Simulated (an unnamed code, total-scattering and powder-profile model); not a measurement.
## What does this PDF say?

The sample is crystalline BaCrS3. Simulated PDF in the usual small-box form: Gaussian pair peaks weighted by bi bj/⟨b⟩² (atomic numbers for X-rays), the baseline −4πρ₀r, resolution damping and a Fourier cut at Qmax. Settings: X-ray weights (bi = Z), Uiso Ba 0.0064, Cr 0.0094, S 0.0106 Å², Qmax 20 Å⁻¹, Qdamp 0.045 Å⁻¹, Qbroad 0.017 Å⁻¹, δ₂ 1 Å², r up to 12.0 Å.

```csv
r (Å),G (Å⁻²)
0.90,-0.53
1.10,-0.64
1.20,-0.70
1.40,-0.82
1.50,-0.88
1.70,-0.99
1.80,-1.06
2.00,-1.14
2.20,-0.56
2.30,0.20
2.50,-0.29
2.60,-1.11
2.80,-1.62
3.00,-1.60
3.10,-0.84
3.30,4.97
3.40,5.43
3.60,-0.84
3.70,-1.83
3.90,-1.25
4.10,2.70
4.20,1.56
4.40,-2.11
4.50,-2.00
4.70,2.42
4.80,2.48
5.00,-2.05
5.20,-0.82
5.30,-0.15
5.50,-1.50
5.60,-0.76
5.80,5.01
6.00,0.06
6.10,-2.62
6.30,-3.39
6.40,-3.45
6.60,1.08
6.70,3.74
6.90,-0.53
7.10,-1.14
7.20,-1.20
7.40,0.78
7.50,2.38
7.70,0.84
7.90,3.12
8.00,1.05
8.20,-0.26
8.30,-0.73
8.50,-2.65
8.60,-1.97
8.80,3.92
9.00,2.75
9.10,-1.85
9.30,-4.11
9.40,-3.22
9.60,-1.92
9.70,-2.06
9.90,-0.05
10.10,2.12
10.20,2.00
10.40,1.49
10.50,2.97
10.70,3.09
10.90,-1.75
11.00,-1.47
11.20,-1.95
11.30,-3.55
11.50,-1.59
11.60,1.77
11.80,-0.65
```

Q: Which pairs make the first peaks, at what distances and how many?

| maximum (Å) | G (Å⁻²) | heaviest pairs near it |
| --- | --- | --- |
| 2.37 | 0.4 | Cr–S 2.376 Å, 6 per Cr on average |
| 3.36 | 5.8 | Ba–S 3.360 Å, 12 per Ba on average; S–S 3.360 Å, 8 per S on average |
| 4.11 | 2.7 | Ba–Cr 4.116 Å, 8 per Ba on average |

Weights bi bj/⟨b⟩² an atom pair: Ba–Ba 4.79, Ba–Cr 2.05, Ba–S 1.37, Cr–Cr 0.88, Cr–S 0.59, S–S 0.39.

Below the shortest distance G follows −4πρ₀r with ρ₀ = 0.0466 Å⁻³, a slope of -0.585 Å⁻³. The cut at Qmax adds ripples of period 2π/Qmax = 0.31 Å.

The structure:

Space group Pm-3m (no. 221), a = 4.7524 Å.

```csv
site,atom,x,y,z
1a,Ba,0,0,0
1b,Cr,1/2,1/2,1/2
3c,S,1/2,1/2,0
```

A made-up structure: cell and coordinates come from a PBE relaxation of a made-up starting structure.

Cost of the run (unnamed code, cell relaxation, PBE, spin-polarised, BaCrS3, 5 atoms, k-mesh 6×6×6, cutoff 420 eV): 10 s of wall time on 4 threads of Arm Neoverse V1, shared host.

[Logs are printed without paths, hosts, clocks, repeated set-up lines and the standing remarks that a program may print on its own settings, such as how far it seeks lower states.]

[A formula made up here can match a known compound.]
